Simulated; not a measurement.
## The unslipped end of a generalised stacking fault on (111) (glide set) of a GaP-AlP solid solution (72 atoms) in motion

Wanted: a short trajectory of the unslipped end of a generalised stacking fault on (111) (glide set) of a GaP-AlP solid solution (72 atoms) with its pair distributions.

Main program and level: unnamed code; Kohn-Sham DFT, PBE, PAW (set soft_2), plane waves.

**1. The starting structure**

The cell holds 72 atoms: 18 Al, 36 P and 18 Ga. Its edges and angles: a = 6.683 Å, b = 11.576 Å, c = 19.103 Å, α = 90.0°, β = 90.0°, γ = 90.0°. It derives from GaP and AlP. Zinc-blende GaP lattice (a = 5.4569 Å, the value set for the mixture), cell with z along [111], 1 x 3 x 2 periods; the third cell vector is tilted by 0.000 of 1/2[11-2] and lengthened by 0.2 Å, so the stacking has no slip (glide set); displaced by a Gaussian of 0.01 Å; 18 of 36 Ga sites given to Al at random (lattice constant by Vegard's rule between GaP and AlP).

Limits known from the start: The host structure and its lattice constant were typed by rule, without a check against the phase diagram.

**2. Dynamics started at 400 K**

A Nosé–Hoover thermostat steers the temperature while disturbing the dynamics little. The time step is 2.0 fs.

input.yaml reads:

```yaml
crystal:
  lattice:
    - [6.68331, 0.0, 0.0]
    - [0.0, 11.57583, 0.0]
    - [0.0, 0.0, 19.10326]
  atoms:
    - { symbol: Al, position: [0.49974, 0.16469, 0.0197] }
    - { symbol: P, position: [0.50325, 0.16679, 0.14378] }
    - { symbol: Ga, position: [0.83196, 0.16707, 0.18567] }
    - { symbol: P, position: [0.83603, 0.16841, 0.30947] }
    - { symbol: Ga, position: [0.00096, 0.00086, 0.0202] }
    - { symbol: P, position: [0.99611, 0.99994, 0.14529] }
    - { symbol: Al, position: [0.33421, 0.00026, 0.18533] }
    - { symbol: P, position: [0.33248, 0.99992, 0.30897] }
    - { symbol: Ga, position: [0.66514, 0.00057, 0.35109] }
    - { symbol: P, position: [0.6667, 0.99819, 0.47508] }
    - { symbol: Al, position: [0.49916, 0.50025, 0.01993] }
    - { symbol: P, position: [0.49983, 0.50019, 0.14412] }
    - { symbol: Ga, position: [0.83153, 0.49929, 0.18554] }
    - { symbol: P, position: [0.83331, 0.49907, 0.30821] }
    - { symbol: Al, position: [0.00135, 0.33292, 0.0212] }
    - { symbol: P, position: [0.99863, 0.3325, 0.14419] }
    - { symbol: Ga, position: [0.33294, 0.33346, 0.18511] }
    - { symbol: P, position: [0.334, 0.33304, 0.30974] }
    - { symbol: Al, position: [0.66646, 0.33354, 0.34983] }
    - { symbol: P, position: [0.66948, 0.33383, 0.47335] }
    - { symbol: Ga, position: [0.16744, 0.16518, 0.34972] }
    - { symbol: P, position: [0.1667, 0.16589, 0.47316] }
    - { symbol: Ga, position: [0.49772, 0.16698, 0.51505] }
    - { symbol: P, position: [0.49895, 0.16713, 0.63881] }
    - { symbol: Al, position: [0.8349, 0.16577, 0.67972] }
    - { symbol: P, position: [0.83153, 0.16812, 0.80432] }
    - { symbol: Ga, position: [3.0e-05, 0.99898, 0.51551] }
    - { symbol: P, position: [0.99855, 0.00038, 0.63795] }
    - { symbol: Al, position: [0.33377, 0.99979, 0.68001] }
    - { symbol: P, position: [0.33324, 0.99964, 0.80309] }
    - { symbol: Ga, position: [0.66796, 0.00029, 0.84556] }
    - { symbol: P, position: [0.66721, 0.99913, 0.9693] }
    - { symbol: Ga, position: [0.49982, 0.83227, 0.02075] }
    - { symbol: P, position: [0.49988, 0.83227, 0.14452] }
    - { symbol: Al, position: [0.83456, 0.834, 0.18553] }
    - { symbol: P, position: [0.83263, 0.83366, 0.3098] }
    - { symbol: Ga, position: [5.0e-05, 0.66708, 0.0211] }
    - { symbol: P, position: [0.00044, 0.66769, 0.14438] }
    - { symbol: Al, position: [0.33075, 0.66656, 0.18487] }
    - { symbol: P, position: [0.33434, 0.66552, 0.30996] }
    - { symbol: Al, position: [0.67097, 0.66677, 0.35088] }
    - { symbol: P, position: [0.66703, 0.66695, 0.47434] }
    - { symbol: Ga, position: [0.16826, 0.4993, 0.34953] }
    - { symbol: P, position: [0.16719, 0.49988, 0.47545] }
    - { symbol: Al, position: [0.49885, 0.49997, 0.51595] }
    - { symbol: P, position: [0.5, 0.50024, 0.63909] }
    - { symbol: Al, position: [0.8329, 0.49908, 0.68094] }
    - { symbol: P, position: [0.83245, 0.50033, 0.80384] }
    - { symbol: Al, position: [0.99993, 0.33394, 0.51502] }
    - { symbol: P, position: [0.00096, 0.3328, 0.63998] }
    - { symbol: Al, position: [0.33364, 0.33503, 0.67968] }
    - { symbol: P, position: [0.33505, 0.33295, 0.80581] }
    - { symbol: Ga, position: [0.66573, 0.3315, 0.84581] }
    - { symbol: P, position: [0.66969, 0.33201, 0.96894] }
    - { symbol: Al, position: [0.1652, 0.16751, 0.84539] }
    - { symbol: P, position: [0.16584, 0.16751, 0.96848] }
    - { symbol: Al, position: [0.16363, 0.83139, 0.35079] }
    - { symbol: P, position: [0.16633, 0.83433, 0.47359] }
    - { symbol: Al, position: [0.49783, 0.83207, 0.51549] }
    - { symbol: P, position: [0.49841, 0.83381, 0.63928] }
    - { symbol: Ga, position: [0.83147, 0.83262, 0.68084] }
    - { symbol: P, position: [0.83133, 0.83534, 0.80375] }
    - { symbol: Ga, position: [0.99723, 0.66741, 0.51579] }
    - { symbol: P, position: [0.00078, 0.66631, 0.6391] }
    - { symbol: Ga, position: [0.33478, 0.66597, 0.67865] }
    - { symbol: P, position: [0.33134, 0.66618, 0.8038] }
    - { symbol: Ga, position: [0.66746, 0.66634, 0.84504] }
    - { symbol: P, position: [0.66751, 0.66693, 0.96825] }
    - { symbol: Ga, position: [0.16799, 0.50025, 0.84606] }
    - { symbol: P, position: [0.1659, 0.49922, 0.97104] }
    - { symbol: Al, position: [0.16949, 0.83486, 0.84413] }
    - { symbol: P, position: [0.16632, 0.83301, 0.96964] }
kpoints:
  mp_grid: { grid: [1, 1, 1] }
hamiltonian:
  xc: pbe
scf:
  occupations: { method: fermi_dirac, width: 0.05 }
output:
  forces: true
md:
  timestep: 2.0
  n_steps: 95
  ensemble: nvt_nose_hoover
  temperature: 400
  initial_velocities: maxwell_boltzmann
  seed: 6754
```

Launch:

```sh
> dft run input.yaml --threads 8 --pin off --max-ram 15872MiB --backend cpu --events-out ev --progress --plain --runs-dir out
```

Numbers of over 12 decimals in the logs are rounded to 6 here.

Log:

```text
Warning: md: disabling space-group detection — thermal motion breaks the input geometry's symmetry, so no spatial operation reduces the k-mesh or symmetrises the density; time reversal is kept, so that k and −k are solved as one point where they differ and the mesh holds both, and exact exchange and, on two spinor components, a DFT+U term hold to it where the run has them: [...]
Engine: dft, aarch64-unknown-linux-gnu
Pseudopotentials: kind: paw
Pseudopotential: Al, paw, valence charge 3, recommended cutoff 420 eV (normal), Al.paw
Pseudopotential: P, paw, valence charge 5, recommended cutoff 420 eV (normal), P.paw
Pseudopotential: Ga, paw, valence charge 13, recommended cutoff 420 eV (normal), Ga.paw
Functional definition: PBE
  parameter kappa = 0.804
  parameter beta = 0.066725
  exchange = pbe_x(kappa = kappa, mu = beta*pi^2/3)
  correlation = pbe_c(beta = beta)
Crystal: 72 atoms, lattice volume = 1477.921 Å³
Basis set: ecut = 420 eV, 28923 PW (Γ), exchange–correlation on 90×160×256 points (8 copies of the dense FFT grid, shifted against one another)
Bands: 306, of which v1, the nominal top of the filled ones, is band 234 counted from 1 (233 counted from 0)
Symmetry: 1 space group operations
k-points: 1
Non-local potential: Al, projectors of the file, l = 0: 2, l = 1: 2, l = 2: 1
Non-local potential: P, projectors of the file, l = 0: 2, l = 1: 2, l = 2: 2
Non-local potential: Ga, projectors of the file, l = 0: 2, l = 1: 2, l = 2: 3, l = 3: 1
PAW form: soft (Blöchl's): semilocal exchange-correlation on the pseudo side does not see the compensation charge
PAW one-centre angular grid: Al, 110 points (default); XC on 64 Gauss nodes
PAW one-centre angular grid: P, 110 points (default); XC on 64 Gauss nodes
PAW one-centre angular grid: Ga, 590 points (default); XC on 64 Gauss nodes
Initial density: superposition of atomic densities (neutral atoms: chi_scale 0, normalization atom), corrected by the library's trained network
Initial wavefunctions: pseudopotential atomic-orbital guess
Functional: x = pbe(κ = 0.804, μ = 0.219515), c = pbe(β = 0.066725)
SCF iter   1: F=—  HF=-105008.566200 eV  |F-HF|=—  |Δ(HF+E_count)|=         —  Δρ=2.45e-3  dr2=1.64e-1  ethr=1.77e-3  ⟨swp⟩=8.0  Hψ=1420  notcnv=0  defer=25
preconditioner: auto → Resta (q_TF=auto, 2.252 Å⁻¹)  ε∞=3.9  [insulator: Δε(μ)=1.367 eV  Ē_g=12.209 eV  σ=0.050 eV  W_gap=1.00  n_scr=292 (ndim 8)  ℏωp=20.9 eV  f_vac=0.000  D(μ)=0.00/eV (n_scr^D=0)  ε∞_Penn≈3.9]
SCF iter   2: F=—  HF=-105008.505336 eV  |F-HF|=—  |Δ(HF+E_count)|=   6.09e-2  Δρ=1.37e-3  dr2=3.98e-2  ethr=3.51e-5  ⟨swp⟩=2.0  Hψ=601  notcnv=0  defer=52
SCF iter   3: F=—  HF=-105008.504947 eV  |F-HF|=—  |Δ(HF+E_count)|=   3.88e-4  Δρ=6.36e-4  dr2=1.01e-2  ethr=8.50e-6  ⟨swp⟩=2.0  Hψ=483  notcnv=0  defer=52
SCF iter   4: F=—  HF=-105008.502738 eV  |F-HF|=—  |Δ(HF+E_count)|=   2.21e-3  Δρ=1.81e-4  dr2=6.63e-4  ethr=2.17e-6  ⟨swp⟩=2.0  Hψ=483  notcnv=0  defer=52
SCF iter   5: F=—  HF=-105008.503074 eV  |F-HF|=—  |Δ(HF+E_count)|=   3.36e-4  Δρ=7.96e-5  dr2=9.28e-5  ethr=1.42e-7  ⟨swp⟩=2.0  Hψ=483  notcnv=0  defer=52
SCF iter   6: F=—  HF=-105008.502953 eV  |F-HF|=—  |Δ(HF+E_count)|=   1.22e-4  Δρ=2.29e-5  dr2=8.03e-6  ethr=1.98e-8  ⟨swp⟩=2.0  Hψ=483  notcnv=0  defer=52
SCF iter   7: F=—  HF=-105008.502743 eV  |F-HF|=—  |Δ(HF+E_count)|=   2.09e-4  Δρ=7.61e-6  dr2=1.32e-6  ethr=1.72e-9  ⟨swp⟩=2.0  Hψ=540  notcnv=0  defer=57
SCF iter   8: F=—  HF=-105008.502744 eV  |F-HF|=—  |Δ(HF+E_count)|=   6.36e-7  Δρ=3.21e-6  dr2=1.59e-7  ethr=2.82e-10  ⟨swp⟩=3.0  Hψ=483  notcnv=0  defer=57
SCF iter   9: F=-105008.502744 eV  HF=-105008.502744 eV  |F-HF|=1.20e-8  |Δ(HF+E_count)|=   4.89e-9  Δρ=1.09e-6  dr2=2.72e-8  ethr=1.54e-11  ⟨swp⟩=4.0  Hψ=1011  notcnv=0
SCF 1 converged in 9 iterations: F = -105008.502744 eV  dr2 = 2.72e-8
  greatest PAW one-centre occupation: 0.995 electrons in one spin orbital (limit 2), on the Ga atom at site 4 (counted from 0), in its partial waves of l = 2
md step     0: t =     0.00 fs  T =   400.0 K  F+E_penalty+E_count = -105008.50274376 eV  E_kin = 3.670984 eV  conserved = -105004.83175979 eV  (9 SCF iters)
[... from here on, the SCF cycles and remarks between the steps are left out ...]
md step     1: t =     2.00 fs  T =   394.5 K  F+E_penalty+E_count = -105008.45143092 eV  E_kin = 3.620079 eV  conserved = -105004.83135677 eV  (8 SCF iters)
md step     2: t =     4.00 fs  T =   383.5 K  F+E_penalty+E_count = -105008.35027064 eV  E_kin = 3.519566 eV  conserved = -105004.83075865 eV  (8 SCF iters)
md step     3: t =     6.00 fs  T =   368.2 K  F+E_penalty+E_count = -105008.20850274 eV  E_kin = 3.378695 eV  conserved = -105004.83002604 eV  (8 SCF iters)
md step     4: t =     8.00 fs  T =   349.7 K  F+E_penalty+E_count = -105008.03754680 eV  E_kin = 3.208910 eV  conserved = -105004.82922432 eV  (8 SCF iters)
md step     5: t =    10.00 fs  T =   329.4 K  F+E_penalty+E_count = -105007.84998013 eV  E_kin = 3.022817 eV  conserved = -105004.82841452 eV  (3 SCF iters)
md step     6: t =    12.00 fs  T =   308.7 K  F+E_penalty+E_count = -105007.65855080 eV  E_kin = 2.833188 eV  conserved = -105004.82765280 eV  (3 SCF iters)
md step     7: t =    14.00 fs  T =   289.0 K  F+E_penalty+E_count = -105007.47527468 eV  E_kin = 2.652052 eV  conserved = -105004.82698696 eV  (3 SCF iters)
md step     8: t =    16.00 fs  T =   271.3 K  F+E_penalty+E_count = -105007.31065290 eV  E_kin = 2.489919 eV  conserved = -105004.82645416 eV  (2 SCF iters)
md step     9: t =    18.00 fs  T =   256.6 K  F+E_penalty+E_count = -105007.17303844 eV  E_kin = 2.355146 eV  conserved = -105004.82608404 eV  (3 SCF iters)
md step    10: t =    20.00 fs  T =   245.5 K  F+E_penalty+E_count = -105007.06817606 eV  E_kin = 2.253492 eV  conserved = -105004.82589450 eV  (7 SCF iters)
md step    11: t =    22.00 fs  T =   238.4 K  F+E_penalty+E_count = -105006.99893196 eV  E_kin = 2.187861 eV  conserved = -105004.82588950 eV  (3 SCF iters)
md step    12: t =    24.00 fs  T =   235.2 K  F+E_penalty+E_count = -105006.96522583 eV  E_kin = 2.158230 eV  conserved = -105004.82606126 eV  (3 SCF iters)
md step    13: t =    26.00 fs  T =   235.6 K  F+E_penalty+E_count = -105006.96416752 eV  E_kin = 2.161800 eV  conserved = -105004.82638677 eV  (3 SCF iters)
md step    14: t =    28.00 fs  T =   239.0 K  F+E_penalty+E_count = -105006.99039281 eV  E_kin = 2.193313 eV  conserved = -105004.82683285 eV  (3 SCF iters)
md step    15: t =    30.00 fs  T =   244.7 K  F+E_penalty+E_count = -105007.03657959 eV  E_kin = 2.245559 eV  conserved = -105004.82735951 eV  (3 SCF iters)
md step    16: t =    32.00 fs  T =   251.7 K  F+E_penalty+E_count = -105007.09410892 eV  E_kin = 2.310028 eV  conserved = -105004.82791809 eV  (3 SCF iters)
md step    17: t =    34.00 fs  T =   259.1 K  F+E_penalty+E_count = -105007.15382035 eV  E_kin = 2.377644 eV  conserved = -105004.82845857 eV  (2 SCF iters)
md step    18: t =    36.00 fs  T =   265.8 K  F+E_penalty+E_count = -105007.20679559 eV  E_kin = 2.439536 eV  conserved = -105004.82893602 eV  (3 SCF iters)
md step    19: t =    38.00 fs  T =   271.1 K  F+E_penalty+E_count = -105007.24509981 eV  E_kin = 2.487772 eV  conserved = -105004.82931176 eV  (2 SCF iters)
md step    20: t =    40.00 fs  T =   274.1 K  F+E_penalty+E_count = -105007.26241372 eV  E_kin = 2.515988 eV  conserved = -105004.82955633 eV  (8 SCF iters)
md step    21: t =    42.00 fs  T =   274.6 K  F+E_penalty+E_count = -105007.25450390 eV  E_kin = 2.519865 eV  conserved = -105004.82965256 eV  (4 SCF iters)
md step    22: t =    44.00 fs  T =   272.1 K  F+E_penalty+E_count = -105007.21950193 eV  E_kin = 2.497411 eV  conserved = -105004.82959518 eV  (3 SCF iters)
md step    23: t =    46.00 fs  T =   266.9 K  F+E_penalty+E_count = -105007.15798629 eV  E_kin = 2.449056 eV  conserved = -105004.82939228 eV  (3 SCF iters)
[...]
md step    88: t =   176.00 fs  T =   284.3 K  F+E_penalty+E_count = -105006.29140530 eV  E_kin = 2.609553 eV  conserved = -105004.82498494 eV  (3 SCF iters)
md step    89: t =   178.00 fs  T =   287.4 K  F+E_penalty+E_count = -105006.30358309 eV  E_kin = 2.638053 eV  conserved = -105004.82521904 eV  (3 SCF iters)
md step    90: t =   180.00 fs  T =   292.7 K  F+E_penalty+E_count = -105006.33500884 eV  E_kin = 2.686204 eV  conserved = -105004.82555058 eV  (7 SCF iters)
md step    91: t =   182.00 fs  T =   299.5 K  F+E_penalty+E_count = -105006.38009674 eV  E_kin = 2.748585 eV  conserved = -105004.82590021 eV  (3 SCF iters)
md step    92: t =   184.00 fs  T =   307.2 K  F+E_penalty+E_count = -105006.43283815 eV  E_kin = 2.819287 eV  conserved = -105004.82620866 eV  (3 SCF iters)
md step    93: t =   186.00 fs  T =   315.2 K  F+E_penalty+E_count = -105006.48773116 eV  E_kin = 2.892833 eV  conserved = -105004.82644846 eV  (4 SCF iters)
md step    94: t =   188.00 fs  T =   323.0 K  F+E_penalty+E_count = -105006.54022729 eV  E_kin = 2.964628 eV  conserved = -105004.82662400 eV  (3 SCF iters)
md step    95: t =   190.00 fs  T =   330.3 K  F+E_penalty+E_count = -105006.58668990 eV  E_kin = 3.030937 eV  conserved = -105004.82676328 eV  (8 SCF iters)
SCF converged after 8 iterations
Free energy (F): -105006.586690 eV
Harris-Foulkes:  -105006.586690 eV  (|F-HF|=2.46e-9)
Internal energy: -105006.586687 eV  (E = F + TS)
E sigma→0 (E₀):  -105006.586689 eV
Entropy (-TS):   -0.000003 eV (-0.000 meV/atom)
Fermi energy:    6.764490 eV
--- Per-component energies (eV) ---
  E_band       = -1158.086143
  E_kinetic    = 5036.691048
  E_local      = -48334.403851  (includes V_loc(G=0)·N_el)
  E_nonlocal   = 9065.712963
  E_hartree    = 22296.055767
  E_xc         = -4174.659156
  E_vxc        = -3754.435107  (∫ρ·V_xc dr)
  E_paw        = -64724.657647  (= ΣΔE_a)
  E_vpaw       = -7763.759097  (= ΣTr[D̂ρ^β])
  E_aug_tail   = -0.001958  (compensation charges beyond the density's cutoff)
  E_ewald      = -24171.323853
  E_smearing   = -0.000003  (= −TS)
  E_closure    = 0.000000  (closes the sum)
  Σ components = -105006.586690   (vs F -105006.586690, Δ=0.00e0)
--- Forces (eV/Å), atoms counted from 1 ---
  atom   1  Al    -0.41691076    -0.68437091     1.20746018
  atom   2  P      0.16738601    -0.16633514    -0.56042804
  atom   3  Ga     0.00748434    -0.59518809     0.25719759
  atom   4  P      0.42527462    -0.19569370     0.09669433
  atom   5  Ga    -0.55775599     0.04967492     0.89249905
  atom   6  P     -0.27042216     0.91078394    -0.86638679
  atom   7  Al     0.14181821    -0.52566381    -0.65164103
  atom   8  P      1.06006685     0.55196091    -0.06621006
  atom   9  Ga    -0.20919202     0.80590833    -0.06509628
  atom  10  P      0.14444673    -0.15257021    -0.17440266
  atom  11  Al     0.06923221     0.59590375     0.53204881
  atom  12  P     -0.31999039     0.26796248    -1.00399784
  atom  13  Ga     0.08607015     0.55438366     0.15710302
  atom  14  P      0.22375927     0.07565617    -0.45774841
[...]
atom  71  Al     0.75855323    -0.27106615     0.04505141
  atom  72  P      0.64310951    -0.49574637    -0.23074407
  max |Σ_I F_I| component: 1.78e-5 eV/Å
--- MD trajectory: 95 steps, t = 0.0 → 190.0 fs ---
  final state: T = 330.3 K   F+E_penalty+E_count = -105006.58668990 eV   E_kin = 3.030937 eV
  conserved energy: peak-to-peak 6.840e-3 eV (9.500e-5 eV/atom) over 190.0 fs
```

Run time: 4.5 min. Hardware: 8 threads of Arm Neoverse V2, shared host; peak memory 1.7 GiB; 33 min of CPU time.

The column dr2 measures how far the density is from self-consistency, as an energy; F and HF (Harris–Foulkes) agree once it is small.

The program notes that it switched symmetry off.

The trajectory, sampled:

| time (fs) | T (K) | potential (meV/atom) | conserved (meV/atom) |
| --- | --- | --- | --- |
| 0.0 | 400 | 0.0 | 0.00 |
| 12.0 | 309 | 11.7 | 0.06 |
| 26.0 | 236 | 21.4 | 0.07 |
| 38.0 | 271 | 17.5 | 0.03 |
| 50.0 | 249 | 21.3 | 0.04 |
| 64.0 | 194 | 29.7 | 0.08 |
| 76.0 | 242 | 25.0 | 0.04 |
| 88.0 | 253 | 25.1 | 0.05 |
| 102.0 | 229 | 29.8 | 0.07 |
| 114.0 | 250 | 28.3 | 0.07 |
| 126.0 | 278 | 25.9 | 0.06 |
| 140.0 | 304 | 24.1 | 0.07 |
| 152.0 | 328 | 22.4 | 0.06 |
| 164.0 | 312 | 25.8 | 0.07 |
| 178.0 | 287 | 30.5 | 0.09 |
| 190.0 | 330 | 26.6 | 0.07 |

Mean square displacement from the first frame to the last: Al 0.036 Å², P 0.027 Å², Ga 0.032 Å².

Mean square displacement against time lag:

| time lag (fs) | Al (Å²) | Ga (Å²) | P (Å²) |
| --- | --- | --- | --- |
| 2.0 | 1.0e-4 | 4.2e-5 | 8.2e-5 |
| 4.0 | 4.1e-4 | 1.7e-4 | 3.3e-4 |
| 8.0 | 0.00158 | 6.7e-4 | 0.00128 |
| 12.0 | 0.00344 | 0.00148 | 0.00279 |
| 20.0 | 0.00870 | 0.00397 | 0.00716 |
| 24.0 | 0.0118 | 0.00558 | 0.00978 |
| 28.0 | 0.0151 | 0.00740 | 0.0125 |
| 32.0 | 0.0184 | 0.00938 | 0.0153 |
| 36.0 | 0.0215 | 0.0115 | 0.0180 |
| 40.0 | 0.0245 | 0.0136 | 0.0204 |
| 44.0 | 0.0273 | 0.0159 | 0.0226 |
| 52.0 | 0.0320 | 0.0202 | 0.0258 |
| 56.0 | 0.0340 | 0.0222 | 0.0269 |
| 60.0 | 0.0358 | 0.0241 | 0.0277 |
| 64.0 | 0.0374 | 0.0258 | 0.0283 |
| 68.0 | 0.0390 | 0.0274 | 0.0286 |
| 72.0 | 0.0406 | 0.0288 | 0.0289 |
| 76.0 | 0.0423 | 0.0300 | 0.0292 |
| 84.0 | 0.0458 | 0.0318 | 0.0301 |
| 88.0 | 0.0476 | 0.0325 | 0.0307 |
| 92.0 | 0.0494 | 0.0330 | 0.0314 |
| 96.0 | 0.0512 | 0.0333 | 0.0323 |

Over the second half of 190 fs the temperature averages 287 K, rising from about 239 to 300 K (means over the first and last quarter of that half). The conserved energy stays within 0.095 meV/atom, peak to peak. From first frame to last Al has the largest mean square displacement, 0.036 Å² at the end; the farthest move is 0.27 Å. The mean temperature of 287 K lies well off the 400 K of the input, so the thermostat hasn't yet brought the run to equilibrium. The run spans 0.19 ps, too short for its means to be equilibrium values.

[end of part 1 of 2]

[Logs are printed without paths, hosts, clocks, repeated set-up lines and the standing remarks that a program may print on its own settings, such as how far it seeks lower states.]

[Hosts, paths, dates, database ids (printed as entryN), source tags and the programs' standing remarks are cut or masked in the printed files.]
